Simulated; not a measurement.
Records of electronic-structure calculations.

```
! title: Phonons of Zn-Pt-Pt-Zn stack of (111) layers
! method: DFT LDA, scalar-relativistic, plane waves, PAW; PAW set soft_1
! program: unnamed code
! settings of one run: cutoff 420 eV, 8×8×1 k-mesh, Methfessel-Paxton occupations, smearing width 0.2 eV, 2×2×1 q-mesh, PAW set soft 1
! cost: 8 runs, 17 min in all on 4 threads of Arm Neoverse V1, shared host (the runs of this entry)
! notes: Values taken over the cell’s volume include its vacuum. The program’s warnings: eigensolver not converged, symmetry narrowed by fft grid and vibrations at or below zero. No spin–orbit coupling, which matters for Pt. The structure is a hand-built model. The structure was built by hand as an ordered model, and its stability against other phases was not tested.
! phonon run of the rows without a label of their own: LDA, q 2×2×1, k 8×8×1
! softest mode on the q mesh: 34 cm⁻¹ at q = (0, 0, 0)
! highest frequency, solved or plainly interpolated: 214 cm⁻¹
CELL_PARAMETERS angstrom
2.68286 0.00000 0.00000
-1.34143 2.32342 0.00000
0.00000 0.00000 37.37928
ATOMIC_POSITIONS crystal
Zn 0.00000 0.00000 0.14863
Pt 0.33333 0.66667 0.20576
Pt 0.66667 0.33333 0.27017
Zn 0.00000 0.00000 0.32730
```

[Logs are printed without paths, hosts, clocks, repeated set-up lines and the standing remarks that a program may print on its own settings, such as how far it seeks lower states.]

[Hosts, paths, dates, database ids (printed as entryN), source tags and the programs' standing remarks are cut or masked in the printed files.]
